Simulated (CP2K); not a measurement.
# Inner-shell spectrum of fluorocyclopropane, part 2 of 2

Where do the core excitations of fluorocyclopropane lie (C K and F K edges), and which settings decide that?

CP2K 2026.2; core excitations of fluorocyclopropane by linear-response TDDFT with core-valence separation.

So far. Step 2 (Geometry): The optimisation converged. Bond lengths (Å): F1–C2 1.397, C2–C3 1.495, C2–C4 1.496, C3–C4 1.527, C–H 1.089 to 1.090. Step 4 (GW2X correction, C K edge): Against PBEh(45%) in aug-cc-pVDZ, the leading lines move by +6.25 eV (C2, to 291.67) and +6.10 eV (C3, to 290.30).

## (5) F K edge, PBEh(45%), aug-cc-pVDZ

Level of this step: core excitations by linear-response TDDFT with core-valence separation, all-electron GAPW, PBEh(45%) (CP2K).

One atom of each bonding pattern is excited: F1 (bonded to C).

Input file run.inp:

```
&GLOBAL
  PROJECT mol
  RUN_TYPE ENERGY
  PRINT_LEVEL LOW
  PREFERRED_DIAG_LIBRARY SCALAPACK
&END GLOBAL
&FORCE_EVAL
  &DFT
    BASIS_SET_FILE_NAME EMSL_BASIS_SETS
    POTENTIAL_FILE_NAME POTENTIAL
    AUTO_BASIS RI_XAS MEDIUM
    CHARGE 0
    &MGRID
      CUTOFF 300
      REL_CUTOFF 50
      NGRIDS 5
    &END MGRID
    &QS
      METHOD GAPW
    &END QS
    &POISSON
      PERIODIC NONE
      PSOLVER WAVELET
    &END POISSON
    &SCF
      SCF_GUESS RESTART
      EPS_SCF 1.0E-07
      MAX_SCF 60
    &END SCF
    &XC
      &XC_FUNCTIONAL
        &HYB_GGA_XC_PBEH
          _BETA 0.45
        &END HYB_GGA_XC_PBEH
      &END XC_FUNCTIONAL
      &HF
        FRACTION 0.45
        &MEMORY
          MAX_MEMORY 4800
        &END MEMORY
      &END HF
    &END XC
    &XAS_TDP
      &DONOR_STATES
        DEFINE_EXCITED BY_INDEX
        ATOM_LIST 1
        STATE_TYPES 1s
        N_SEARCH 4
        LOCALIZE
      &END DONOR_STATES
      TAMM_DANCOFF T
      N_EXCITED 30
      GRID F 150 200
      &KERNEL
        RI_REGION 3
        &XC_FUNCTIONAL
          &HYB_GGA_XC_PBEH
            _BETA 0.45
          &END HYB_GGA_XC_PBEH
        &END XC_FUNCTIONAL
        &EXACT_EXCHANGE
          FRACTION 0.45
        &END EXACT_EXCHANGE
      &END KERNEL
    &END XAS_TDP
    &LOCALIZE
    &END LOCALIZE
  &END DFT
  &SUBSYS
    &CELL
      ABC 11 11 11
      PERIODIC NONE
    &END CELL
    &TOPOLOGY
      &CENTER_COORDINATES
      &END CENTER_COORDINATES
    &END TOPOLOGY
    &COORD
      F     1.469118   -0.337689   -1.222984
      C     0.821534   -0.090978   -0.009681
      C    -0.534311   -0.691737    0.180070
      C    -0.371939    0.810313   -0.042809
      H     1.538645   -0.048993    0.810308
      H    -0.804516   -1.059156    1.168999
      H    -0.929341   -1.269853   -0.653610
      H    -0.659215    1.193956   -1.020193
      H    -0.529976    1.494137    0.789901
    &END COORD
    &KIND F
      BASIS_SET aug-cc-pVDZ
      POTENTIAL ALL
    &END KIND
    &KIND C
      BASIS_SET aug-cc-pVDZ
      POTENTIAL ALL
    &END KIND
    &KIND H
      BASIS_SET aug-cc-pVDZ
      POTENTIAL ALL
    &END KIND
  &END SUBSYS
&END FORCE_EVAL
```

Command:

```bash
OMP_NUM_THREADS=2 cp2k.psmp -i run.inp -o run.out
```

Numbers of over 12 decimals in the logs are rounded to 6 here.

Log:

```text
 [... SCF ...]
 Total energy:                                              -216.935888
 [...]
  # Start of calculations for donor state of type 1s for atom   1 of kind F
    The following localized MO(s) have been associated with the donor state(s)
    based on the overlap with the components of a minimal STO basis:
                                             Spin   MO index     overlap(sum)
                                                1          1          0.99812
    The next best overlap for spin 1 is 0.00000 for MO with index    1
    Mulliken population analysis retricted to the associated MO(s) yields:
                                                  Spin  MO index     charge
                                                     1         1      0.998
    Calculations done:
    First singlet XAS excitation energy (eV):                682.746450
  !===========================================================================!
  !     End of TDDFPT driven X-rays absorption spectroscopy calculations      !
  !===========================================================================!
 ENERGY| Total FORCE_EVAL ( QS ) energy [hartree]           -216.935888
```

The job ended after 12 s (2 threads of Arm Neoverse V1, shared host; peak memory 1.2 GiB; 20 s of CPU time).

137 basis functions. The leading line of an atom is its first one with 35 % of the strongest within 2.5 eV of its lowest line over the strength cut. The first lines with a strength over 0.0015, states within 0.01 eV together:

| atom | energy (eV) | states | strength, one atom |
| --- | --- | --- | --- |
| F1 (bonded to C) | 682.75 | 1 | 0.0330 |
|  | 683.96 | 1 | 0.0024 |
|  | 684.54 | 1 | 0.0015 |
|  | 684.65 | 1 | 0.0022 |
|  | 685.85 | 1 | 0.0025 |
|  | 685.99 | 2 | 0.0043 |
|  | 686.34 | 1 | 0.0032 |

On this uncorrected scale the thresholds (GW2X ionisation energy less its shift, from the run below) lie at F1 685.4 eV; lines above them are discretised continuum.

Broadened with Gaussians of full width 0.5 eV, alike atoms added (oscillator strength per eV; rows of zeros left out):

| E (eV) | sum |
| --- | --- |
| 682.25 | 0.004 |
| 682.50 | 0.032 |
| 682.75 | 0.062 |
| 683.00 | 0.030 |
| 683.25 | 0.004 |
| 683.50 | 0.001 |
| 683.75 | 0.003 |
| 684.00 | 0.005 |
| 684.25 | 0.004 |
| 684.50 | 0.007 |
| 684.75 | 0.006 |
| 685.00 | 0.001 |
| 685.50 | 0.002 |
| 685.75 | 0.009 |
| 686.00 | 0.014 |
| 686.25 | 0.014 |
| 686.50 | 0.009 |
| 686.75 | 0.003 |
| 687.00 | 0.001 |
| 687.25 | 0.002 |
| 687.50 | 0.003 |
| 687.75 | 0.005 |
| 688.00 | 0.010 |
| 688.25 | 0.011 |
| 688.50 | 0.007 |
| 688.75 | 0.007 |
| 689.00 | 0.006 |
| 689.25 | 0.008 |
| 689.50 | 0.012 |
| 689.75 | 0.009 |
| 690.00 | 0.008 |
| 690.25 | 0.007 |
| 690.50 | 0.006 |
| 690.75 | 0.009 |
| 691.00 | 0.009 |
| 691.25 | 0.002 |
| 692.00 | 0.002 |
| 692.25 | 0.005 |
| 692.50 | 0.005 |

## (6) GW2X correction, F K edge

Changed: GW2X switched on. The orbitals of the earlier run with this functional and basis are copied in, so most of the SCF is skipped.

Edit run.inp of step 5 so:

```diff
@@ -64,2 +64,4 @@
       &END KERNEL
+      &GW2X
+      &END GW2X
     &END XAS_TDP
```

Log:

```text
 [... SCF ...]
 Total energy:                                              -216.935888
 [...]
  # Start of calculations for donor state of type 1s for atom   1 of kind F
    The following localized MO(s) have been associated with the donor state(s)
    based on the overlap with the components of a minimal STO basis:
                                             Spin   MO index     overlap(sum)
                                                1          1          0.99812
[...]
4                        0.000030
      Final GW2X shift for this donor MO (eV):   6.313427
    Calculations done:
    First singlet XAS excitation energy (eV):                689.059877
    Ionization potentials for XPS (GW2X):                    691.712583
  !===========================================================================!
  !     End of TDDFPT driven X-rays absorption spectroscopy calculations      !
  !===========================================================================!
 ENERGY| Total FORCE_EVAL ( QS ) energy [hartree]           -215.923273
```

The job ended after 13 s (2 threads; peak memory 1.2 GiB; 22 s of CPU time).

The closing ENERGY line (-215.923 Ha) differs from the SCF total energy (-216.936 Ha); it is printed after the GW2X step and isn't used here.

Against PBEh(45%) in aug-cc-pVDZ, the leading line moves by +6.31 eV, to 689.06 eV.

| atom | GW2X shift (eV) | core ionisation energy (eV) | leading line (eV) | term value (eV) |
| --- | --- | --- | --- | --- |
| F1 | 6.31 | 691.71 | 689.06 | 2.65 |

## (7) Another functional, F K edge

Changed: functional from PBEh(45%) to PBE.

Edit run.inp of step 5 so:

```diff
@@ -25,3 +25,3 @@
     &SCF
-      SCF_GUESS RESTART
+      SCF_GUESS ATOMIC
       EPS_SCF 1.0E-07
@@ -31,12 +31,5 @@
       &XC_FUNCTIONAL
-        &HYB_GGA_XC_PBEH
-          _BETA 0.45
-        &END HYB_GGA_XC_PBEH
+        &PBE
+        &END PBE
       &END XC_FUNCTIONAL
-      &HF
-        FRACTION 0.45
-        &MEMORY
-          MAX_MEMORY 4800
-        &END MEMORY
-      &END HF
     &END XC
@@ -56,9 +49,5 @@
         &XC_FUNCTIONAL
-          &HYB_GGA_XC_PBEH
-            _BETA 0.45
-          &END HYB_GGA_XC_PBEH
+          &PBE
+          &END PBE
         &END XC_FUNCTIONAL
-        &EXACT_EXCHANGE
-          FRACTION 0.45
-        &END EXACT_EXCHANGE
       &END KERNEL
```

Log:

```text
 [... SCF ...]
 Total energy:                                              -216.899675
 [...]
  # Start of calculations for donor state of type 1s for atom   1 of kind F
    The following localized MO(s) have been associated with the donor state(s)
    based on the overlap with the components of a minimal STO basis:
                                             Spin   MO index     overlap(sum)
                                                1          1          0.99756
    The next best overlap for spin 1 is 0.00000 for MO with index    1
    Mulliken population analysis retricted to the associated MO(s) yields:
                                                  Spin  MO index     charge
                                                     1         1      0.998
    Calculations done:
    First singlet XAS excitation energy (eV):                660.108060
  !===========================================================================!
  !     End of TDDFPT driven X-rays absorption spectroscopy calculations      !
  !===========================================================================!
 ENERGY| Total FORCE_EVAL ( QS ) energy [hartree]           -216.899675
```

Elapsed: 21 s, on 2 threads; peak memory 0.93 GiB.

Against PBEh(45%) in aug-cc-pVDZ, the leading line moves by -21.27 eV, to 661.48 eV; the strength of F1's goes from 0.0330 to 0.0056, so the two may not be the same state.

## (8) Another basis, C K edge

Changed: basis from aug-cc-pVDZ to aug-pc-1.

Input file run.inp:

```
&GLOBAL
  PROJECT mol
  RUN_TYPE ENERGY
  PRINT_LEVEL LOW
  PREFERRED_DIAG_LIBRARY SCALAPACK
&END GLOBAL
&FORCE_EVAL
  &DFT
    BASIS_SET_FILE_NAME EMSL_BASIS_SETS
    POTENTIAL_FILE_NAME POTENTIAL
    AUTO_BASIS RI_XAS MEDIUM
    CHARGE 0
    &MGRID
      CUTOFF 300
      REL_CUTOFF 50
      NGRIDS 5
    &END MGRID
    &QS
      METHOD GAPW
    &END QS
    &POISSON
      PERIODIC NONE
      PSOLVER WAVELET
    &END POISSON
    &SCF
      SCF_GUESS ATOMIC
      EPS_SCF 1.0E-07
      MAX_SCF 60
    &END SCF
    &XC
      &XC_FUNCTIONAL
        &HYB_GGA_XC_PBEH
          _BETA 0.45
        &END HYB_GGA_XC_PBEH
      &END XC_FUNCTIONAL
      &HF
        FRACTION 0.45
        &MEMORY
          MAX_MEMORY 4800
        &END MEMORY
      &END HF
    &END XC
    &XAS_TDP
      &DONOR_STATES
        DEFINE_EXCITED BY_INDEX
        ATOM_LIST 2 3
        STATE_TYPES 1s 1s
        N_SEARCH 4
        LOCALIZE
      &END DONOR_STATES
      TAMM_DANCOFF T
      N_EXCITED 30
      GRID C 150 200
      &KERNEL
        RI_REGION 3
        &XC_FUNCTIONAL
          &HYB_GGA_XC_PBEH
            _BETA 0.45
          &END HYB_GGA_XC_PBEH
        &END XC_FUNCTIONAL
        &EXACT_EXCHANGE
          FRACTION 0.45
        &END EXACT_EXCHANGE
      &END KERNEL
    &END XAS_TDP
    &LOCALIZE
    &END LOCALIZE
  &END DFT
  &SUBSYS
    &CELL
      ABC 11 11 11
      PERIODIC NONE
    &END CELL
    &TOPOLOGY
      &CENTER_COORDINATES
      &END CENTER_COORDINATES
    &END TOPOLOGY
    &COORD
      F     1.469118   -0.337689   -1.222984
      C     0.821534   -0.090978   -0.009681
      C    -0.534311   -0.691737    0.180070
      C    -0.371939    0.810313   -0.042809
      H     1.538645   -0.048993    0.810308
      H    -0.804516   -1.059156    1.168999
      H    -0.929341   -1.269853   -0.653610
      H    -0.659215    1.193956   -1.020193
      H    -0.529976    1.494137    0.789901
    &END COORD
    &KIND F
      BASIS_SET aug-pc-1
      POTENTIAL ALL
    &END KIND
    &KIND C
      BASIS_SET aug-pc-1
      POTENTIAL ALL
    &END KIND
    &KIND H
      BASIS_SET aug-pc-1
      POTENTIAL ALL
    &END KIND
  &END SUBSYS
&END FORCE_EVAL
```

Log:

```text
 [... SCF ...]
 Total energy:                                              -216.873186
 [...]
  # Start of calculations for donor state of type 1s for atom   2 of kind C
    The following localized MO(s) have been associated with the donor state(s)
    based on the overlap with the components of a minimal STO basis:
                                             Spin   MO index     overlap(sum)
                                                1          2          0.99453
[...]
Mulliken population analysis retricted to the associated MO(s) yields:
                                                  Spin  MO index     charge
                                                     1         3      0.995
    Calculations done:
    First singlet XAS excitation energy (eV):                283.920896
  !===========================================================================!
  !     End of TDDFPT driven X-rays absorption spectroscopy calculations      !
  !===========================================================================!
 ENERGY| Total FORCE_EVAL ( QS ) energy [hartree]           -216.873186
```

It took 36 s on 2 threads; peak memory 1.3 GiB; 64 s of CPU time.

Against PBEh(45%) in aug-cc-pVDZ, the leading lines move by -0.26 eV (C2, to 285.16) and -0.28 eV (C3, to 283.92); the strength of C2's goes from 0.0488 to 0.0513.

| atom | energy (eV) | states | strength, one atom |
| --- | --- | --- | --- |
| C2 (bonded to 2 C, F and H) | 285.16 | 1 | 0.0513 |
|  | 286.16 | 1 | 0.0116 |
|  | 287.04 | 1 | 0.0483 |
|  | 288.08 | 1 | 0.0036 |
| C3 (bonded to 2 C and 2 H), 2 alike | 283.92 | 1 | 0.0088 |
|  | 284.23 | 1 | 0.0136 |
|  | 284.61 | 1 | 0.0163 |
|  | 285.00 | 1 | 0.0040 |

## (9) Another basis, F K edge

Changed: basis from aug-cc-pVDZ to pc-2.

Edit run.inp of step 5 so:

```diff
@@ -25,3 +25,3 @@
     &SCF
-      SCF_GUESS RESTART
+      SCF_GUESS ATOMIC
       EPS_SCF 1.0E-07
@@ -89,3 +89,3 @@
     &KIND F
-      BASIS_SET aug-cc-pVDZ
+      BASIS_SET pc-2
       POTENTIAL ALL
@@ -93,3 +93,3 @@
     &KIND C
-      BASIS_SET aug-cc-pVDZ
+      BASIS_SET pc-2
       POTENTIAL ALL
@@ -97,3 +97,3 @@
     &KIND H
-      BASIS_SET aug-cc-pVDZ
+      BASIS_SET pc-2
       POTENTIAL ALL
```

Log:

```text
 [... SCF ...]
 Total energy:                                              -216.995681
 [...]
  # Start of calculations for donor state of type 1s for atom   1 of kind F
    The following localized MO(s) have been associated with the donor state(s)
    based on the overlap with the components of a minimal STO basis:
                                             Spin   MO index     overlap(sum)
                                                1          1          0.99942
    The next best overlap for spin 1 is 0.00000 for MO with index    1
    Mulliken population analysis retricted to the associated MO(s) yields:
                                                  Spin  MO index     charge
                                                     1         1      1.000
    Calculations done:
    First singlet XAS excitation energy (eV):                682.073953
  !===========================================================================!
  !     End of TDDFPT driven X-rays absorption spectroscopy calculations      !
  !===========================================================================!
 ENERGY| Total FORCE_EVAL ( QS ) energy [hartree]           -216.995681
```

Elapsed: 46 s, on 2 threads; peak memory 1.7 GiB.

Against PBEh(45%) in aug-cc-pVDZ, the leading line moves by -0.68 eV, to 682.07 eV; the strength of F1's goes from 0.0330 to 0.0357. The next line of F1 over the strength cut lies 1.90 eV higher, against 1.21.

| atom | energy (eV) | states | strength, one atom |
| --- | --- | --- | --- |
| F1 (bonded to C) | 682.07 | 1 | 0.0357 |
|  | 683.97 | 1 | 0.0018 |
|  | 684.78 | 1 | 0.0022 |
|  | 685.01 | 1 | 0.0021 |

## (10) The C K edge level by level

| level | exact exchange (%) | C2 (eV) | C3 (eV) |
| --- | --- | --- | --- |
| PBEh(45%) | 45 | 285.42 | 284.20 |
| PBEh(45%) + GW2X | 45 | 291.67 | 290.30 |

Leading lines.

## (11) The F K edge level by level

| level | exact exchange (%) | F1 (eV) |
| --- | --- | --- |
| PBE | 0 | 661.48 |
| PBEh(45%) | 45 | 682.75 |
| PBEh(45%) + GW2X | 45 | 689.06 |

Leading lines.

## (12) Outcome

| Property | Result |
| --- | --- |
| C 1s ionisation energy, PBEh(45%) + GW2X | C2 294.48 and C3 292.32 eV |
| F 1s ionisation energy, PBEh(45%) + GW2X | F1 691.71 eV |
| C K edge, leading lines, PBEh(45%) + GW2X | C2 291.67 eV and C3 290.30 eV |
| F K edge, leading lines, PBEh(45%) + GW2X | F1 689.06 eV |

**Reading.** At PBEh(45%) + GW2X the leading lines run from C3 (bonded to 2 C and 2 H) to C2 (bonded to 2 C, F and H) over 1.37 eV. At the F K edge the leading line of F1 moves from 661.5 eV (PBE) to 682.8 eV (PBEh(45%)); with GW2X it lies at 689.1 eV (PBEh(45%)). Lines are vertical, at one geometry, with no vibrational structure. GW2X ionisation energies and lines can be off by 1 to 2 eV either way, and a good line position may hide errors that cancel. These values hold no scalar relativity, about 0.1 eV for C 1s. Rydberg lines, and the discretised continuum above threshold, depend on the basis and the box.

[Banner, clock and machine lines of the logs are left out without a mark of their own.]

[Logs are printed without paths, hosts, clocks, repeated set-up lines and the standing remarks that a program may print on its own settings, such as how far it seeks lower states.]

[Hosts, paths, dates, database ids (printed as entryN), source tags and the programs' standing remarks are cut or masked in the printed files.]
